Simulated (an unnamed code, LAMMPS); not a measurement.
# Aqueous H3O+ and Cl-, 0.8 mol of acid per kg of water at 280 K (206 atoms): cheaper and dearer calculations compared, part 2 of 2

Aim: see how far forces, energy, pressure and gap of aqueous H3O+ and Cl-, 0.8 mol of acid per kg of water at 280 K (206 atoms) move when the settings change, and what each change costs. A setting counts as converged where the r.m.s. difference of forces stays under 1 % of the r.m.s. force.

unnamed code; Kohn-Sham DFT, PBE+D4, PAW (set soft_2), plane waves.

The cell: 68 O, 137 H and 1 Cl. The network of contacts between molecules at the start is that of the classical potential that made the cell. The density was typed from a rule of thumb and may lie off the real one at this temperature. Only the Γ point is sampled in the main run, in a cell whose shortest periodic width is 13 Å.

So far. Step 10 (Cutoff 600 eV): Forces differ from the reference by 8.4 meV/Å r.m.s., 1.6 % of their size, over a tolerance of 1 %; the energy by -4.6 meV/atom and the pressure by -0.059 GPa. It took 38 s and 9 cycles; the reference's time can't be set against it, since the two runs asked for unlike analyses. This is the tighter run, so the reference isn't converged in this setting (nor is this run shown to be).

### 13. What the reference run shows

With the settings judged, the reference run is read for its physics.

Neighbours are counted within 1.21 Å (H-O).

Length of the force by element and coordination:

| element | coordination | atoms | mean length of the force (eV/Å) | spread | least | most |
| --- | --- | --- | --- | --- | --- | --- |
| Cl | all | 1 | 0.168 | 0 | 0.168 | 0.168 |
| H | all | 137 | 0.888 | 0.339 | 0.166 | 2.60 |
| O | all | 68 | 0.734 | 0.353 | 0.123 | 1.96 |
| O | 2 | 67 | 0.716 | 0.322 | 0.123 | 1.70 |
| O | 3 | 1 | 1.96 | 0 | 1.96 | 1.96 |

Löwdin charges by element and coordination (they lack the spilled electrons, 0.029 e an atom on average):

| element | coordination | atoms | mean charge (e) | spread | least | most |
| --- | --- | --- | --- | --- | --- | --- |
| Cl | all | 1 | -0.502 | 0 | -0.502 | -0.502 |
| H | all | 137 | 0.389 | 0.0127 | 0.358 | 0.448 |
| O | all | 68 | -0.689 | 0.0368 | -0.757 | -0.470 |
| O | 2 | 67 | -0.692 | 0.0255 | -0.757 | -0.639 |
| O | 3 | 1 | -0.470 | 0 | -0.470 | -0.470 |

States in the cell by windows of 1 eV, zero at the Fermi level; the larger projections on atomic orbitals stand beside the total:

| from (eV) | to (eV) | total | O p | H s |
| --- | --- | --- | --- | --- |
| -14 | -13 | 2.0 | 0.0 | 0.1 |
| -13 | -10 | 0.0 | 0.0 | 0.0 |
| -10 | -9 | 4.0 | 2.9 | 1.0 |
| -9 | -8 | 4.7 | 3.2 | 1.4 |
| -8 | -7 | 62.2 | 42.7 | 18.3 |
| -7 | -6 | 65.9 | 46.0 | 18.9 |
| -6 | -5 | 1.8 | 1.3 | 0.4 |
| -5 | -4 | 34.6 | 26.8 | 3.8 |
| -4 | -3 | 50.3 | 41.0 | 3.9 |
| -3 | -2 | 48.7 | 42.1 | 1.9 |
| -2 | -1 | 95.0 | 88.7 | 0.6 |
| -1 | 0 | 46.2 | 45.4 | 0.2 |
| 0 | 1 | 0.7 | 0.7 | 0.0 |
| 1 | 3 | 0.0 | 0.0 | 0.0 |
| 3 | 4 | 1.5 | 0.0 | 1.0 |
| 4 | 5 | 2.1 | 0.1 | 1.3 |

With fixed occupations the program's Fermi level is the highest filled level; weight inside the gap is the broadening of levels at its edges.

Between -23 and -14 eV lie 136 more states.

The levels nearest the highest filled one (over half full), pooled over k-points and spins:

| level less the highest filled one (eV) | occupation |
| --- | --- |
| -0.404 | 2 |
| -0.398 | 2 |
| -0.376 | 2 |
| -0.307 | 2 |
| -0.305 | 2 |
| 0 | 2 |
| 3.98 | 0 |
| 4.96 | 0 |
| 5.26 | 0 |
| 5.27 | 0 |
| 5.38 | 0 |
| 5.40 | 0 |

ELF in the ac plane at fractional y = 0.117, with atoms of H and O and Cl within 0.2 Å of it. It is the smooth field of the valence electrons, not physical close to the nuclei.

Ten even steps from '0' (0.00 × 1e-1) to '9' (9.68 × 1e-1), each cell a mean:
```
1133210000000000000001102444310245897
2000001112100000000135422342102686787
3000001345410000000257863100003686687
1000001344200000000256653100001357763
2100000110000000000256521000000012465
7530000000000111000122100000000003798
7861000000002431001111000000000014775
8851000000002542000111000000001017987
4420000001221110000000000001334314875
0000000135676410000245552005987642110
0000000146787530003688886205997552000
0000000136897410003685588401343321000
0000000013553100001467787400001000000
0000000000000000000134444200000000000
5420000000000000000001111000000000124
7863100000000000000000000000000002577
5764100012455200000000000000000004787
8973000025788620011000011000000002677
7741100157757850133110255300000000124
2345640289878860022210378510000000000
6888885148666620001110144200000000014
8875898301111100000000000000000000036
7887887400000000000000000011210000014
3788863100000000000000000134420001331
```
Columns run along a (12.7 Å), rows up along c (12.7 Å). Atoms in or near the plane, at fractional coordinates: H at (0.24, 0.16), H at (0.77, 0.57), O at (0.98, 0.71), H at (0.92, 0.66), H at (0.95, 0.78), O at (0.58, 0.51), O at (0.91, 0.90), H at (0.95, 0.96), H at (0.02, 0.23), Cl at (0.08, 0.08).

Valence density in the ac plane at fractional y = 0.117, with atoms of H and O and Cl within 0.2 Å of it. It is the smooth field of the valence electrons, not physical close to the nuclei.

Values in e/Å³, 13 rows by 16 columns, each cell a mean:
```
0.1 0.1 0.1 0.1 0.0 0.0 0.0 0.0 0.0 0.1 0.1 0.2 0.1 0.3 1.7 1.2
0.1 0.0 0.0 0.1 0.1 0.0 0.0 0.0 0.1 0.6 0.3 0.1 0.0 0.5 3.3 1.5
0.2 0.0 0.0 0.0 0.0 0.0 0.0 0.0 0.1 0.4 0.1 0.0 0.0 0.0 0.3 0.8
2.0 0.1 0.0 0.0 0.0 0.1 0.1 0.0 0.1 0.1 0.0 0.0 0.0 0.0 0.4 3.8
0.5 0.0 0.0 0.0 0.1 0.1 0.1 0.0 0.1 0.1 0.0 0.0 0.2 0.2 0.4 1.1
0.0 0.0 0.0 0.1 1.1 0.8 0.1 0.0 0.3 1.6 0.4 0.1 0.8 0.7 0.1 0.0
0.0 0.0 0.0 0.1 0.7 0.5 0.0 0.0 0.7 3.8 0.9 0.1 0.1 0.1 0.0 0.0
0.1 0.0 0.0 0.0 0.0 0.0 0.0 0.0 0.1 0.2 0.1 0.0 0.0 0.0 0.0 0.1
2.2 0.2 0.0 0.0 0.1 0.1 0.0 0.0 0.0 0.0 0.0 0.0 0.0 0.0 0.1 1.7
1.9 0.2 0.0 0.1 1.2 1.4 0.1 0.0 0.0 0.0 0.0 0.0 0.0 0.0 0.1 1.1
0.3 0.3 0.1 0.3 2.3 2.3 0.2 0.1 0.1 0.1 0.2 0.0 0.0 0.0 0.0 0.1
0.9 1.4 0.7 0.1 0.2 0.1 0.0 0.0 0.0 0.0 0.1 0.0 0.0 0.0 0.0 0.1
0.6 1.0 0.5 0.0 0.0 0.0 0.0 0.0 0.0 0.0 0.0 0.1 0.1 0.0 0.0 0.1
```
Columns run along a (12.7 Å), rows up along c (12.7 Å). Atoms in or near the plane, at fractional coordinates: H at (0.24, 0.16), H at (0.77, 0.57), O at (0.98, 0.71), H at (0.92, 0.66), H at (0.95, 0.78), O at (0.58, 0.51), O at (0.91, 0.90), H at (0.95, 0.96), H at (0.02, 0.23), Cl at (0.08, 0.08).

Mean Löwdin charges: Cl -0.50, H +0.39, O -0.69 e (they miss 1.1 % of the electrons, so they add up to more than the cell's charge). The largest share in the top eV of filled states is O p (99 % of the projected weight), and in the lowest eV of empty states H s (71 % of the projected weight).

### 14. Structure statistics

Bonds and neighbours are counted at the geometry of the runs.

Density 1.01 g/cm³, 10.04 Å³ an atom.

Pair distribution functions g(r), in bins of 0.2 Å:

| r (Å) | total | H-H | H-O | H-Cl | O-O | O-Cl | Cl-Cl |
| --- | --- | --- | --- | --- | --- | --- | --- |
| 0.90 | 2.81 | 0.00 | 6.40 | 0.00 | 0.00 | 0.00 | 0.00 |
| 1.10 | 2.51 | 0.00 | 5.70 | 0.00 | 0.00 | 0.00 | 0.00 |
| 1.30 | 0.00 | 0.00 | 0.00 | 0.00 | 0.00 | 0.00 | 0.00 |
| 1.50 | 0.11 | 0.07 | 0.18 | 0.00 | 0.00 | 0.00 | 0.00 |
| 1.70 | 1.60 | 2.32 | 1.30 | 0.00 | 0.00 | 0.00 | 0.00 |
| 1.90 | 0.62 | 0.21 | 1.19 | 0.00 | 0.00 | 0.00 | 0.00 |
| 2.10 | 0.63 | 1.09 | 0.31 | 2.73 | 0.00 | 0.00 | 0.00 |
| 2.30 | 0.64 | 1.14 | 0.22 | 5.71 | 0.00 | 0.00 | 0.00 |
| 2.50 | 0.70 | 1.32 | 0.17 | 0.00 | 0.38 | 0.00 | 0.00 |
| 2.70 | 0.79 | 0.85 | 0.31 | 0.00 | 2.53 | 0.00 | 0.00 |
| 2.90 | 0.80 | 0.60 | 0.69 | 0.00 | 2.10 | 0.00 | 0.00 |
| 3.10 | 0.98 | 0.65 | 1.34 | 0.00 | 0.88 | 2.56 | 0.00 |
| 3.30 | 1.25 | 0.90 | 1.71 | 0.00 | 0.78 | 5.64 | 0.00 |
| 3.50 | 1.10 | 1.03 | 1.29 | 1.49 | 0.67 | 0.00 | 0.00 |
| 3.70 | 1.15 | 1.27 | 1.11 | 1.31 | 0.78 | 0.00 | 0.00 |
| 3.90 | 1.06 | 1.18 | 0.92 | 2.00 | 1.14 | 0.77 | 0.00 |
| 4.10 | 1.12 | 1.15 | 1.13 | 1.04 | 1.07 | 0.00 | 0.00 |
| 4.30 | 1.06 | 1.01 | 1.08 | 1.96 | 1.11 | 1.34 | 0.00 |
| 4.50 | 1.01 | 0.98 | 0.96 | 0.60 | 1.33 | 0.60 | 0.00 |
| 4.70 | 0.95 | 0.94 | 0.94 | 0.00 | 1.11 | 1.62 | 0.00 |
| 4.90 | 1.04 | 1.12 | 0.95 | 2.00 | 0.98 | 1.00 | 0.00 |
| 5.10 | 0.97 | 1.01 | 0.89 | 1.60 | 1.11 | 2.33 | 0.00 |
| 5.30 | 0.96 | 0.99 | 0.98 | 0.42 | 0.80 | 1.28 | 0.00 |
| 5.50 | 0.97 | 0.91 | 1.08 | 0.60 | 0.81 | 0.81 | 0.00 |
| 5.70 | 0.98 | 0.93 | 1.08 | 0.73 | 0.84 | 0.36 | 0.00 |
| 5.90 | 0.95 | 0.95 | 0.96 | 1.21 | 0.91 | 0.34 | 0.00 |
| 6.10 | 0.92 | 0.89 | 0.92 | 1.44 | 0.93 | 1.63 | 0.00 |
| 6.30 | 0.98 | 1.05 | 0.91 | 0.91 | 1.04 | 0.30 | 0.00 |

Bonds by pair of elements; cutoffs follow the first minimum of g(r), held within bounds set by covalent radii, and pairs that aren't listed don't count as bonded:

| pair A-B | cutoff (Å) | bonds | mean length (Å) | spread (Å) | shortest (Å) | B about A | A about B |
| --- | --- | --- | --- | --- | --- | --- | --- |
| H-O | 1.21 | 137 | 1 | 0.004 | 0.961 | 1 | 2.02 |

How many atoms have how many bonded neighbours:

| element | mean | 0 | 1 | 2 | 3 |
| --- | --- | --- | --- | --- | --- |
| Cl | 0 | 1 | 0 | 0 | 0 |
| H | 1 | 0 | 137 | 0 | 0 |
| O | 2.02 | 0 | 0 | 67 | 1 |

Hydrogen bonds between water molecules (O–O under 3.5 Å, H–O···O angle under 30°):

| hydrogen bonds to other water | molecules |
| --- | --- |
| 0 | 0 |
| 1 | 0 |
| 2 | 6 |
| 3 | 23 |
| 4 | 33 |
| 5 | 5 |

First shells of the ions:

| ion | count | shell | mean number |
| --- | --- | --- | --- |
| Cl | 1 | H within 2.9 A | 7 |

With the cutoffs above, all H atoms have 1 and 99 % of O atoms have 2 bonded neighbours. The 67 water molecules hold 3.55 hydrogen bonds each to other water on average, with a mean O–O distance of 2.83 Å. Ion shells in this frame: Cl 7.0 (H within 2.9 Å).

The surroundings of H96, picked at random, nearest first, numbered as they follow in the input and with coordinates relative to it.

| atom | x | y | z | distance (Å) | bonds | Löwdin charge (e) | Fx | Fy | Fz (eV/Å) |
| --- | --- | --- | --- | --- | --- | --- | --- | --- | --- |
| H96 | 0.00 | 0.00 | 0.00 | 0.00 | 1 | 0.39 | 0.11 | -0.10 | 0.67 |
| O95 | 0.26 | 0.26 | 0.93 | 1.00 | 2 | -0.67 | 0.01 | -0.05 | -0.58 |
| H97 | 0.68 | -0.53 | 1.39 | 1.63 | 1 | 0.39 | -0.46 | 0.13 | -0.02 |
| O20 | -0.82 | -0.71 | -1.62 | 1.95 | 2 | -0.65 | -0.88 | -0.04 | 0.11 |
| H27 | 0.75 | -1.31 | -1.68 | 2.25 | 1 | 0.39 | 0.40 | 0.10 | -0.04 |
| H184 | -0.98 | 1.04 | 1.85 | 2.34 | 1 | 0.39 | 0.07 | 0.48 | -0.28 |
| H22 | -1.58 | -1.31 | -1.36 | 2.46 | 1 | 0.39 | 0.63 | 0.72 | -0.54 |
| H21 | -1.16 | 0.03 | -2.20 | 2.49 | 1 | 0.40 | 0.26 | -0.69 | 0.80 |
| H175 | 1.59 | 1.46 | 1.26 | 2.50 | 1 | 0.38 | -0.13 | 0.67 | 0.37 |

The column of bonds counts only the pairs H-O within 1.21 Å; other neighbours, such as metal atoms beside each other in a compound, aren't counted, and periodic images can show an atom twice.

### 15. What came out

```
free energy per atom                             : -203.2781 eV/atom
pressure                                         : -2.187 GPa
r.m.s. force component                           : 0.523 eV/Å
gap (highest filled to lowest empty level) : 3.975 eV
wall time of the 9 DFT runs                      : 9.4 min
```

What this shows: Tightening the reference moves its forces by 1.6 % with a cutoff of 600 eV and 0.069 % with the k-mesh 2×2×2, so it isn't converged in the basis. Of the other numerical variants, cutoff 250 eV (26 %) lies over 1 %. Among the changes of functional, dispersion, potentials or spin set against this reference, functional r2SCAN+D4 (500 eV) moves the forces most, by 265 meV/Å r.m.s. (51 %).

The highest filled and lowest empty levels differ by 3.98 eV (at Γ alone); a semilocal functional tends to put such gaps too low. In a disordered cell it changes from sample to sample and from frame to frame. With the cutoffs above, all H atoms have 1 and 99 % of O atoms have 2 bonded neighbours. The 67 water molecules hold 3.55 hydrogen bonds each to other water on average, with a mean O–O distance of 2.83 Å.

Caveats: The force components of 0.52 eV/Å r.m.s. come partly from thermal motion and partly from the difference between the classical potential and DFT, above all in bond lengths inside molecules. The pressure of -2.2 GPa is that of one thermal frame, in which the classical model's bond lengths enter as well as the volume, without the kinetic term and with the strain of bonds inside molecules.

Measured cost of this study's runs, whether or not they are used above (H137ClO68, 206 atoms), on shared hosts:

| program | run | level | k-mesh | cutoff | hardware | wall time |
| --- | --- | --- | --- | --- | --- | --- |
| unnamed code | SCF and DOS | PBE+D4 | 1×1×1 | 420 eV | 8 threads of Arm Neoverse V2 | 26 s |
| unnamed code | SCF and DOS | r2SCAN+D4 | 1×1×1 | 500 eV | 8 threads of Arm Neoverse V2 | 51 s |
| unnamed code | SCF and DOS | PBE+D3(BJ) | 1×1×1 | 420 eV | 8 threads of Arm Neoverse V2 | 24 s |
| unnamed code | SCF and DOS (altered settings) | PBE+D4 | 1×1×1 | 250 eV | 8 threads of Arm Neoverse V2 | 16 s |
| unnamed code | SCF and DOS | PBE+D4 | 1×1×1 | 930 eV | 8 threads of Arm Neoverse V2 | 84 s |
| unnamed code | SCF and DOS | PBE+D4 | 2×2×2 | 420 eV | 8 threads of Arm Neoverse V2 | 4.2 min |
| unnamed code | SCF and DOS | BLYP+D4 | 1×1×1 | 420 eV | 8 threads of Arm Neoverse V2 | 49 s |
| unnamed code | SCF and DOS | PBE+D4 | 1×1×1 | 600 eV | 8 threads of Arm Neoverse V2 | 38 s |
| unnamed code | SCF and DOS | revPBE+D4 | 1×1×1 | 420 eV | 8 threads of Arm Neoverse V2 | 24 s |

[Logs are printed without paths, hosts, clocks, repeated set-up lines and the standing remarks that a program may print on its own settings, such as how far it seeks lower states.]

[Hosts, paths, dates, database ids (printed as entryN), source tags and the programs' standing remarks are cut or masked in the printed files.]
